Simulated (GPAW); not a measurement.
Records of electronic-structure calculations.

```xyz
8
Lattice="9.000 0.000 0.000 0.000 9.000 0.000 0.000 0.000 23.800" Properties=species:S:1:pos:R:3 subject="A Bi chain with one bond drawn out by 0.6 Å: converging a transmission" method="GPAW LCAO, PAW setups; Landauer transmission from Green's functions with principal layers (ASE), zero bias (and 1 further level or step)" program="GPAW 26.7.0" settings_of_one_run="DZP basis, LDA, grid spacing 0.2 Å, smearing width 0.1 eV, energies (-3, 3, 0.075) eV, broadening 0.0001 eV, 1×1×3 SCF mesh, 19 k-points along the leads, period 5.8 Å, temperature 300 K, bias (0.1, 0.2, 0.5, 1, 1.5, 2) V, stretch 0.6 Å" cost="16 runs, 7.6 min in all on 1 thread of Intel Xeon Platinum 8488C (Sapphire Rapids), shared host (the runs of this entry)" notes="The geometry was built from estimated bond lengths and not relaxed, so the numbers describe this model structure. Spin-orbit coupling is left out, which matters for the heavy atoms here. The currents use the zero-bias T(E) throughout, which holds only while the bias is small against the distance to the nearest feature." conductance_at_the_base_settings="2.14 G₀" range_over_the_broadening_1p0e_6_to_0p05_ev="1.43 to 2.14 G₀" range_over_the_grid_spacing_0p14_to_0p3_a="2.14 to 2.14 G₀" range_over_the_smearing_0p01_to_0p4_ev="2.07 to 2.14 G₀" range_over_the_periods_in_a_principal_layer_1_to_3="2.06 to 2.14 G₀"
Bi    4.500    4.500    1.450
Bi    4.500    4.500    4.350
Bi    4.500    4.500    7.250
Bi    4.500    4.500   10.150
Bi    4.500    4.500   13.650
Bi    4.500    4.500   16.550
Bi    4.500    4.500   19.450
Bi    4.500    4.500   22.350
```

[Logs are printed without paths, hosts, clocks, repeated set-up lines and the standing remarks that a program may print on its own settings, such as how far it seeks lower states.]

[Hosts, paths, dates, database ids (printed as entryN), source tags and the programs' standing remarks are cut or masked in the printed files.]
